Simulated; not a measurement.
**Scatterers in a linear Te chain**

Which defect blocks the current most, and in which spin?

Program: an electronic-structure code. Level of theory: DFT PBE, plane waves, PAW; relaxation of a chain's period, in the first sound run; inputs show where later runs differ. Results are calculated unless marked as measured.

## 1. Starting point

The cell holds 1 atom: 1 Te. Its edges and angles: a = 7.500 Å, b = 7.500 Å, c = 2.567 Å, α = 90.0°, β = 90.0°, γ = 90.0°. Vacuum lies along a and b. The structure's axis is c.

Coordinates:

```cif
data_structure
_symmetry_space_group_name_H-M 'P 1'
_symmetry_Int_Tables_number 1
_cell_length_a 7.5000
_cell_length_b 7.5000
_cell_length_c 2.5668
_cell_angle_alpha 90.000
_cell_angle_beta 90.000
_cell_angle_gamma 90.000
_cell_volume 144.38
loop_
_atom_site_label
_atom_site_type_symbol
_atom_site_fract_x
_atom_site_fract_y
_atom_site_fract_z
_atom_site_occupancy
Te1 Te 0.50000 0.50000 0.00000 1
```

## 2. Relaxing the period

Band widths follow the bond lengths, so the chain is relaxed first. The atoms and the third cell vector are free; the box across stays fixed as vacuum. Moments are seeded so that a magnetic state can form if it lies lower. A Fermi-Dirac smearing is set since the result may be a metal. The pressure printed is a third of the stress's trace over the whole box, vacuum included; only the stress along the axis is relaxed.

The input, input.yaml:

```yaml
crystal:
  lattice:
    - [7.5, 0.0, 0.0]
    - [0.0, 7.5, 0.0]
    - [0.0, 0.0, 2.5668]
  atoms:
    - { symbol: Te, position: [0.5, 0.5, 0.0], spin: 0.3 }
magnetization:
  spin_polarized: true
kpoints:
  mp_grid: { grid: [1, 1, 32] }
scf:
  occupations: { method: fermi_dirac, width: 0.05 }
hamiltonian:
  xc: pbe
relax:
  cell: { fix: [a, b, alpha, beta, gamma] }
  max_steps: 60
```

Started as:

```
$ dft run input.yaml --threads 4 --pin off --max-ram 8192MiB --backend cpu --events-out ev --progress --plain --runs-dir out
```

Numbers of over 12 decimals in the logs are rounded to 6 here.

What it wrote:

```text
Engine: dft, aarch64-unknown-linux-gnu
Pseudopotentials: kind: paw
Pseudopotential: Te, paw, valence charge 16, recommended cutoff 420 eV (normal), Te.paw
Functional definition: PBE
  parameter kappa = 0.804
  parameter beta = 0.066725
  exchange = pbe_x(kappa = kappa, mu = beta*pi^2/3)
  correlation = pbe_c(beta = beta)
Crystal: 1 atoms, lattice volume = 144.383 Å³
Basis set: ecut = 420 eV, 2849 PW (Γ), exchange–correlation on 108×108×36 points (8 copies of the dense FFT grid, shifted against one another)
Bands: 13, of which v1, the nominal top of the filled ones, is band 8 counted from 1 (7 counted from 0)
Symmetry: 16 space group operations
Space group: P4/mmm (ITA 123), of the structure as read, at distance tolerance 5.2e-5 Å
Magnetic group: BNS 123.339 (UNI 999), of the structure as read, at distance tolerance 5.2e-5 Å
k-points: 17 of 32
Non-local potential: Te, projectors of the file, l = 0: 2, l = 1: 2, l = 2: 2, l = 3: 2
PAW form: soft (Blöchl's): semilocal exchange-correlation on the pseudo side does not see the compensation charge
PAW one-centre angular grid: Te, 590 points (default); XC on 64 Gauss nodes
Initial density: superposition of atomic densities (neutral atoms: chi_scale 0, normalization atom)
Starting moments: Σ|m| = 0.3 μB on 1 of 1 site
Initial wavefunctions: pseudopotential atomic-orbital guess
Functional: x = pbe(κ = 0.804, μ = 0.219515), c = pbe(β = 0.066725)
iter 1 solved again at ethr=1.43e-4 eV; its pass at ethr=3.10e-3 eV (dr2=2.30e-2 eV) is discarded
SCF iter   1: F=—  HF=-6979.100766 eV  |F-HF|=—  |Δ(HF+E_count)|=         —  Δρ=6.98e-3 (↑6.98e-3 ↓6.68e-3)  dr2=2.56e-2  dr2_m=5.82e-2  M=0.039 μB ∫|m|=0.039 μB  β_m=0.30  ethr=1.43e-4  ⟨swp⟩=1.6  Hψ=3747  notcnv=0
preconditioner: auto → Resta (q_TF=auto, 1.891 Å⁻¹)  ε∞=1.5  [insulator: Δε(μ)=0.305 eV  Ē_g=9.624 eV  σ=0.050 eV  W_gap=0.59  n_scr=20 (ndim 8)  ℏωp=7.0 eV  f_vac=0.655  D(μ)=0.84/eV (n_scr^D=4)  ε∞_Penn≈1.5  vacuum switching on, ρ_ref=6.7e-3 e/Å³]
spin=Collinear: Resta preconditioning applied to the charge; magnetization (m = ρ↑ − ρ↓) channel mixes plain (no charge-response kernel on spin).
SCF iter   2: F=—  HF=-6979.100862 eV  |F-HF|=—  |Δ(HF+E_count)|=   9.60e-5  Δρ=4.96e-3 (↑4.96e-3 ↓4.68e-3)  dr2=1.18e-2  dr2_m=2.90e-2  M=0.033 μB ∫|m|=0.033 μB  β_m=0.30  ethr=1.43e-4  ⟨swp⟩=2.0  Hψ=542  notcnv=0
SCF iter   3: F=—  HF=-6979.100476 eV  |F-HF|=—  |Δ(HF+E_count)|=   3.87e-4  Δρ=3.39e-3 (↑3.39e-3 ↓3.24e-3)  dr2=4.40e-4  dr2_m=1.45e-2  M=0.028 μB ∫|m|=0.028 μB  β_m=0.30  ethr=7.35e-5  ⟨swp⟩=2.3  Hψ=725  notcnv=0
SCF iter   4: F=—  HF=-6979.101673 eV  |F-HF|=—  |Δ(HF+E_count)|=   1.20e-3  Δρ=2.37e-3 (↑2.37e-3 ↓2.32e-3)  dr2=1.20e-4  dr2_m=7.26e-3  M=0.023 μB ∫|m|=0.023 μB  β_m=0.30  ethr=2.75e-6  ⟨swp⟩=2.1  Hψ=542  notcnv=0
SCF iter   5: F=—  HF=-6979.102360 eV  |F-HF|=—  |Δ(HF+E_count)|=   6.86e-4  Δρ=1.68e-3 (↑1.64e-3 ↓1.68e-3)  dr2=3.93e-6  dr2_m=3.65e-3  M=0.019 μB ∫|m|=0.019 μB  β_m=0.30  ethr=7.51e-7  ⟨swp⟩=1.9  Hψ=665  notcnv=0
SCF iter   6: F=—  HF=-6979.102724 eV  |F-HF|=—  |Δ(HF+E_count)|=   3.64e-4  Δρ=1.18e-3 (↑1.17e-3 ↓1.18e-3)  dr2=2.98e-7  dr2_m=1.84e-3  M=0.016 μB ∫|m|=0.016 μB  β_m=0.30  ethr=2.46e-8  ⟨swp⟩=2.4  Hψ=687  notcnv=0
SCF iter   7: F=—  HF=-6979.102919 eV  |F-HF|=—  |Δ(HF+E_count)|=   1.96e-4  Δρ=8.39e-4 (↑8.39e-4 ↓8.38e-4)  dr2=5.98e-8  dr2_m=9.30e-4  M=0.013 μB ∫|m|=0.013 μB  β_m=0.30  ethr=1.86e-9  ⟨swp⟩=2.5  Hψ=684  notcnv=0
Mixer restart at iter 7: flushing history
spin-set hold released at iteration 7 (site moments contracting): the magnetisation degrees of freedom join the quasi-Newton model from the next iteration; the mixer history was flushed
SCF iter   8: F=—  HF=-6979.103027 eV  |F-HF|=—  |Δ(HF+E_count)|=   1.08e-4  Δρ=5.98e-4 (↑5.98e-4 ↓5.98e-4)  dr2=2.98e-8  dr2_m=4.73e-4  M=0.011 μB ∫|m|=0.011 μB  β_m=0.65  ethr=3.74e-10  ⟨swp⟩=3.0  Hψ=816  notcnv=0
SCF iter   9: F=—  HF=-6979.103170 eV  |F-HF|=—  |Δ(HF+E_count)|=   1.43e-4  Δρ=4.30e-5 (↑4.30e-5 ↓4.30e-5)  dr2=7.15e-10  dr2_m=2.45e-6  M=0.003 μB ∫|m|=0.003 μB  β_m=0.82  ethr=1.87e-10  ⟨swp⟩=4.0  Hψ=922  notcnv=0
SCF iter  10: F=—  HF=-6979.103188 eV  |F-HF|=—  |Δ(HF+E_count)|=   1.73e-5  Δρ=2.13e-5 (↑2.13e-5 ↓2.12e-5)  dr2=3.88e-11  dr2_m=5.98e-7  M=0.002 μB ∫|m|=0.002 μB  β_m=0.91  ethr=4.47e-12  ⟨swp⟩=4.9  Hψ=1379  notcnv=0
SCF iter  11: F=—  HF=-6979.103190 eV  |F-HF|=—  |Δ(HF+E_count)|=   2.07e-6  Δρ=1.46e-6 (↑1.40e-6 ↓1.46e-6)  dr2=4.93e-11  dr2_m=2.70e-9  M=0.000 μB ∫|m|=0.000 μB  β_m=0.96  ethr=1.00e-12  ⟨swp⟩=5.0  Hψ=1385  notcnv=0
SCF iter  12: F=-6979.103190 eV  HF=-6979.103190 eV  |F-HF|=2.55e-11  |Δ(HF+E_count)|=   1.09e-8  Δρ=1.32e-7 (↑1.32e-7 ↓1.28e-7)  dr2=3.95e-11  dr2_m=1.44e-11  M=0.000 μB ∫|m|=0.000 μB  ethr=1.00e-12  ⟨swp⟩=4.0  Hψ=1199  notcnv=0
WARN: the starting moments were not kept: the SCF closed with an absolute magnetisation of 5.2e-6 μB, where they sum to 0.3 μB in size (1 site). That is at most 0.1 of that sum. Measured as dr2_m measures the in/out step, that magnetisation stands 3.4e-12 eV from none, at or under the dr2_threshold of 1.0e-7 eV: it is no larger than a step whose dr2_m would equal this threshold. The system may hold no moment; this SC [...]
SCF 1 converged in 12 iterations: F = -6979.103190 eV  dr2 = 3.95e-11
  greatest PAW one-centre occupation: 0.998 electrons in one spin orbital (limit 2), on the Te atom at site 0 (counted from 0), in its partial waves of l = 2
relax step   1: F+E_penalty+E_count = -6979.10318964 eV  Δ(F+E_penalty+E_count) = +0.000e0 eV  max|allowed force component| = 0.000e0 eV/Å  Δτ_max = 0.0000 Å  P = +2.470 GPa  Ω = 144.383 Å³  fix = [a, b, alpha, beta, gamma]  reactions: a +0.160, b +0.160 GPa  (12 SCF iters, dr2 threshold 1.00e-7 eV, accepted)
Crystal: 1 atoms, lattice volume = 151.421 Å³
Basis set: ecut = 420 eV, 3017 PW (Γ), exchange–correlation on 108×108×36 points (8 copies of the dense FFT grid, shifted against one another)
Initial density: handed on by an earlier stage of this run
Starting moments: Σ|m| = 0.3 μB on 1 of 1 site; this step starts from the density that it was given
Initial wavefunctions: those handed on with the density
iter 1 solved again at ethr=5.26e-5 eV; its pass at ethr=3.10e-3 eV (dr2=8.42e-3 eV) is discarded
SCF iter   1: F=—  HF=-6979.292164 eV  |F-HF|=—  |Δ(HF+E_count)|=         —  Δρ=9.85e-4 (↑7.13e-4 ↓9.85e-4)  dr2=8.82e-3  dr2_m=1.01e-4  M=-0.001 μB ∫|m|=0.002 μB  β_m=0.30  ethr=5.26e-5  ⟨swp⟩=1.9  Hψ=3616  notcnv=0
[...]
iter 5 did not close the SCF: its close was put off for a magnetic moment that had not settled (scf_convergence_deferred on its scf_iter line)
SCF iter   5: F=-6979.304686 eV  HF=-6979.304686 eV  |F-HF|=4.37e-9  |Δ(HF+E_count)|=   1.63e-7  Δρ=1.31e-6 (↑1.31e-6 ↓9.02e-7)  dr2=8.69e-9  dr2_m=7.81e-10  M=-0.000 μB ∫|m|=0.000 μB  β_m=0.77  ethr=5.24e-10  ⟨swp⟩=2.5  Hψ=1489  notcnv=0
iter 6 did not close the SCF: its close was put off for a magnetic moment that had not settled (scf_convergence_deferred on its scf_iter line)
SCF iter   6: F=-6979.304686 eV  HF=-6979.304686 eV  |F-HF|=1.58e-10  |Δ(HF+E_count)|=   1.55e-9  Δρ=3.05e-7 (↑3.05e-7 ↓2.50e-7)  dr2=4.74e-11  dr2_m=9.85e-11  M=-0.000 μB ∫|m|=0.000 μB  β_m=0.88  ethr=5.43e-11  ⟨swp⟩=2.0  Hψ=1369  notcnv=0
SCF iter   7: F=-6979.304686 eV  HF=-6979.304686 eV  |F-HF|=1.73e-11  |Δ(HF+E_count)|=  2.80e-10  Δρ=8.96e-8 (↑7.06e-8 ↓8.96e-8)  dr2=1.28e-12  dr2_m=8.70e-12  M=-0.000 μB ∫|m|=0.000 μB  ethr=1.00e-12  ⟨swp⟩=1.0  Hψ=1177  notcnv=0
the starting moments were not kept: the SCF closed with an absolute magnetisation of 7.6e-6 μB, where they sum to 0.3 μB in size (1 site). That is at most 0.1 of that sum. Measured as dr2_m measures the in/out step, that magnetisation stands 8.1e-12 eV from none, at or under the dr2_threshold of 1.0e-7 eV: it is no larger than a step whose dr2_m would equal this threshold.
SCF 3 converged in 7 iterations: F = -6979.304686 eV  dr2 = 1.28e-12
relax step   3: F+E_penalty+E_count = -6979.30468618 eV  Δ(F+E_penalty+E_count) = -1.618e-2 eV  max|allowed force component| = 0.000e0 eV/Å  Δτ_max = 0.0000 Å  P = +0.279 GPa  Ω = 153.754 Å³  energy of the carried Pulay correction = -3.881e-4 eV  fix = [a, b, alpha, beta, gamma]  reactions: a +0.163, b +0.163 GPa  (7 SCF iters, dr2 threshold 1.00e-7 eV, accepted)
[...]
relax step   4: F+E_penalty+E_count = -6979.30642268 eV  Δ(F+E_penalty+E_count) = -1.737e-3 eV  max|allowed force component| = 0.000e0 eV/Å  Δτ_max = 0.0000 Å  P = +0.118 GPa  Ω = 154.829 Å³  energy of the carried Pulay correction = -4.315e-4 eV  fix = [a, b, alpha, beta, gamma]  reactions: a +0.163, b +0.163 GPa  (7 SCF iters, dr2 threshold 1.00e-7 eV, accepted)
Basis set: ecut = 420 eV, 3089 PW (Γ), exchange–correlation on 108×108×40 points (8 copies of the dense FFT grid, shifted against one another)
Initial wavefunctions: pseudopotential atomic-orbital guess (no wavefunctions were taken with the density)
iter 1 solved again at ethr=9.52e-7 eV; its pass at ethr=3.10e-3 eV (dr2=1.52e-4 eV) is discarded
SCF iter   1: F=—  HF=-6979.305131 eV  |F-HF|=—  |Δ(HF+E_count)|=         —  Δρ=7.91e-5 (↑7.91e-5 ↓7.91e-5)  dr2=1.04e-6  dr2_m=2.64e-12  M=-0.000 μB ∫|m|=0.000 μB  β_m=0.30  ethr=9.52e-7  ⟨swp⟩=3.1  Hψ=4196  notcnv=0
preconditioner: auto → none  [insulator: Δε(μ)=0.204 eV  Ē_g=10.476 eV  σ=0.050 eV  W_gap=0.68  n_scr=12 (ndim 8)  ℏωp=7.3 eV  f_vac=0.663  D(μ)=1.15/eV (n_scr^D=4)  ε∞_Penn≈1.5]
SCF iter   2: F=—  HF=-6979.306071 eV  |F-HF|=—  |Δ(HF+E_count)|=   9.40e-4  Δρ=5.53e-5 (↑5.53e-5 ↓5.53e-5)  dr2=4.71e-7  dr2_m=1.87e-12  M=-0.000 μB ∫|m|=0.000 μB  β_m=0.57  ethr=6.50e-9  ⟨swp⟩=3.0  Hψ=748  notcnv=0
SCF iter   3: F=—  HF=-6979.306760 eV  |F-HF|=—  |Δ(HF+E_count)|=   6.89e-4  Δρ=6.16e-6 (↑6.16e-6 ↓6.16e-6)  dr2=1.41e-8  dr2_m=4.85e-13  M=-0.000 μB ∫|m|=0.000 μB  β_m=0.61  ethr=2.94e-9  ⟨swp⟩=2.2  Hψ=870  notcnv=0
SCF iter   4: F=—  HF=-6979.306766 eV  |F-HF|=—  |Δ(HF+E_count)|=   6.56e-6  Δρ=1.22e-6 (↑1.22e-6 ↓1.22e-6)  dr2=8.18e-10  dr2_m=2.11e-13  M=-0.000 μB ∫|m|=0.000 μB  β_m=0.66  ethr=8.79e-11  ⟨swp⟩=3.1  Hψ=804  notcnv=0
SCF iter   5: F=—  HF=-6979.306796 eV  |F-HF|=—  |Δ(HF+E_count)|=   3.01e-5  Δρ=2.04e-7 (↑1.97e-7 ↓2.04e-7)  dr2=5.96e-10  dr2_m=7.67e-14  M=-0.000 μB ∫|m|=0.000 μB  β_m=0.83  ethr=5.11e-12  ⟨swp⟩=3.2  Hψ=688  notcnv=0
SCF iter   6: F=—  HF=-6979.306796 eV  |F-HF|=—  |Δ(HF+E_count)|=   1.71e-8  Δρ=2.04e-7 (↑2.04e-7 ↓2.04e-7)  dr2=1.16e-9  dr2_m=9.34e-17  M=-0.000 μB ∫|m|=0.000 μB  β_m=0.65  ethr=3.73e-12  ⟨swp⟩=2.7  Hψ=591  notcnv=0
SCF iter   7: F=—  HF=-6979.306796 eV  |F-HF|=—  |Δ(HF+E_count)|=   1.73e-9  Δρ=7.11e-8 (↑7.11e-8 ↓6.95e-8)  dr2=1.34e-10  dr2_m=3.36e-15  M=-0.000 μB ∫|m|=0.000 μB  β_m=0.79  ethr=3.73e-12  ⟨swp⟩=2.0  Hψ=544  notcnv=0
SCF iter   8: F=-6979.306796 eV  HF=-6979.306796 eV  |F-HF|=3.64e-12  |Δ(HF+E_count)|=  1.11e-10  Δρ=1.64e-8 (↑1.64e-8 ↓1.47e-8)  dr2=5.99e-12  dr2_m=2.77e-15  M=-0.000 μB ∫|m|=0.000 μB  ethr=1.00e-12  ⟨swp⟩=5.0  Hψ=1788  notcnv=0
the starting moments were not kept: the SCF closed with an absolute magnetisation of 1.4e-7 μB, where they sum to 0.3 μB in size (1 site). That is at most 0.1 of that sum. Measured as dr2_m measures the in/out step, that magnetisation stands 3.0e-15 eV from none, at or under the dr2_threshold of 1.0e-11 eV: it is no larger than a step whose dr2_m would equal this threshold.
SCF 5 converged in 8 iterations: F = -6979.306796 eV  dr2 = 5.99e-12
relax step   5: F+E_penalty+E_count = -6979.30679614 eV  Δ(F+E_penalty+E_count) = -3.735e-4 eV  max|allowed force component| = 0.000e0 eV/Å  Δτ_max = 0.0000 Å  P = +0.117 GPa  Ω = 154.829 Å³  fix = [a, b, alpha, beta, gamma]  reactions: a +0.162, b +0.162 GPa  stress off target by 2.77e-2 GPa on what of the cell is left free  SCF on the basis re-selected at this cell (its energy is not comparable with the rows above)  (8 SCF iters)
basis re-selected at this cell: Δ(F+E_penalty+E_count) = -3.735e-4 eV, ΔP = -0.001 GPa vs the last step (what re-selecting the basis moved, of the pressure what is left beyond the Pulay correction that the steps carried, after the strain that the cell walked since its last selection, with what the two solves' SCF thresholds leave and, on support functions, any second-order correction that the steps lacked; it is no measure of the basis error at this ecutwfc). The dense FFT grid was sized anew with the basis: this SCF ran on 54×54×20 points, the steps before it on 54×54×18, so part of this shift can come from that change (see relax.cell in the input reference). [rest of the remark cut]
SCF converged after 8 iterations
Magnetization: -0.0000 μB (8.0000 up, 8.0000 down)
Absolute magnetization: 0.0000 μB (∫|ρ↑−ρ↓|, with the PAW one-centre terms)
Spin contamination: 0.0000 ħ² per cell (⟨S²⟩ above its minimum at these occupations)
Per-site moments (μB) at R_I (Å): [(-7.242876364861259e-8, 1.135416)]
Free energy (F): -6979.306796 eV
Harris-Foulkes:  -6979.306796 eV  (|F-HF|=3.64e-12)
Internal energy: -6979.297667 eV  (E = F + TS)
E sigma→0 (E₀):  -6979.302232 eV
Entropy (-TS):   -0.009129 eV (-9.129 meV/atom)
Fermi energy:    -2.186168 eV
--- Per-component energies (eV) ---
  E_band       = -431.600303
  E_kinetic    = 179.384717
  E_local      = -3171.790997  (includes V_loc(G=0)·N_el)
  E_nonlocal   = -310.261516
  E_hartree    = 1676.653073
  E_xc         = -123.077775
  E_vxc        = -102.387039  (∫ρ·V_xc dr)
  E_paw        = -4662.257691  (= ΣΔE_a)
  E_vpaw       = -379.851263  (= ΣTr[D̂ρ^β])
  E_aug_tail   = -0.000192  (compensation charges beyond the density's cutoff)
  E_ewald      = -567.947285
  E_smearing   = -0.009129  (= −TS)
  E_closure    = -0.000000  (closes the sum)
  Σ components = -6979.306796   (vs F -6979.306796, Δ=0.00e0)
--- Forces (eV/Å), atoms counted from 1 ---
  atom   1  Te     0.00000000     0.00000000     0.00000000
  max |Σ_I F_I| component: 0.00e0 eV/Å
--- Stress (GPa, compression-positive) ---
        0.161883       0.000000       0.000000
        0.000000       0.161883       0.000000
        0.000000       0.000000       0.027726
  P = ⅓ Tr σ = 0.1172 GPa (1.172 kbar)
--- Relaxed structure (4 steps of the walk, 4 accepted, 1 SCFs on fresh bases) ---
  F+E_penalty+E_count = -6979.30679614 eV   max|allowed force component| = 0.000e0 eV/Å   (the final SCF, on the basis selected at the relaxed cell)
  cell:  # Å, volume = 154.8295 Å³
    - [7.5, 0.0, 0.0]
    - [0.0, 7.5, 0.0]
    - [0.0, 0.0, 2.752524]
  atoms:
    - { symbol: Te, position: [0.5, 0.5, 0.0] }
```

Wall time 5.3 s (4 threads of Arm Neoverse V2, shared host); peak memory 0.41 GiB; 20 s of CPU time.

Step by step:

| step | energy less that of the first step (eV) | largest force component (eV/Å) | pressure (GPa) | volume (Å³) |
| --- | --- | --- | --- | --- |
| 1 | 0.0000 | 0.0000 | 2.47 | 144.38 |
| 2 | -0.1853 | 0.0000 | 0.70 | 151.42 |
| 3 | -0.2015 | 0.0000 | 0.28 | 153.75 |
| 4 | -0.2032 | 0.0000 | 0.12 | 154.83 |
| 5* | -0.2036 | 0.0000 | 0.12 | 154.83 |

Relaxation steps marked * repeat the geometry before them on a plane-wave basis chosen anew for their cell, so energy and pressure can jump there.

| cell as run | before | after | change |
| --- | --- | --- | --- |
| c (Å) | 2.567 | 2.753 | +7.2 % |

Final coordinates:

```cif
data_structure
_symmetry_space_group_name_H-M 'P 1'
_symmetry_Int_Tables_number 1
_cell_length_a 7.5000
_cell_length_b 7.5000
_cell_length_c 2.7525
_cell_angle_alpha 90.000
_cell_angle_beta 90.000
_cell_angle_gamma 90.000
_cell_volume 154.83
loop_
_atom_site_label
_atom_site_type_symbol
_atom_site_fract_x
_atom_site_fract_y
_atom_site_fract_z
_atom_site_occupancy
Te1 Te 0.50000 0.50000 0.00000 1
```

This step gave:

| Quantity | Value |
| --- | --- |
| energy at zero smearing | -6979.3022 eV |
| cell length along the wire | 2.753 Å |

The cell's length comes to 2.753 Å with no moment.

(Part 1 of 6 ends here.)

[Logs are printed without paths, hosts, clocks, repeated set-up lines and the standing remarks that a program may print on its own settings, such as how far it seeks lower states.]

[Hosts, paths, dates, database ids (printed as entryN), source tags and the programs' standing remarks are cut or masked in the printed files.]
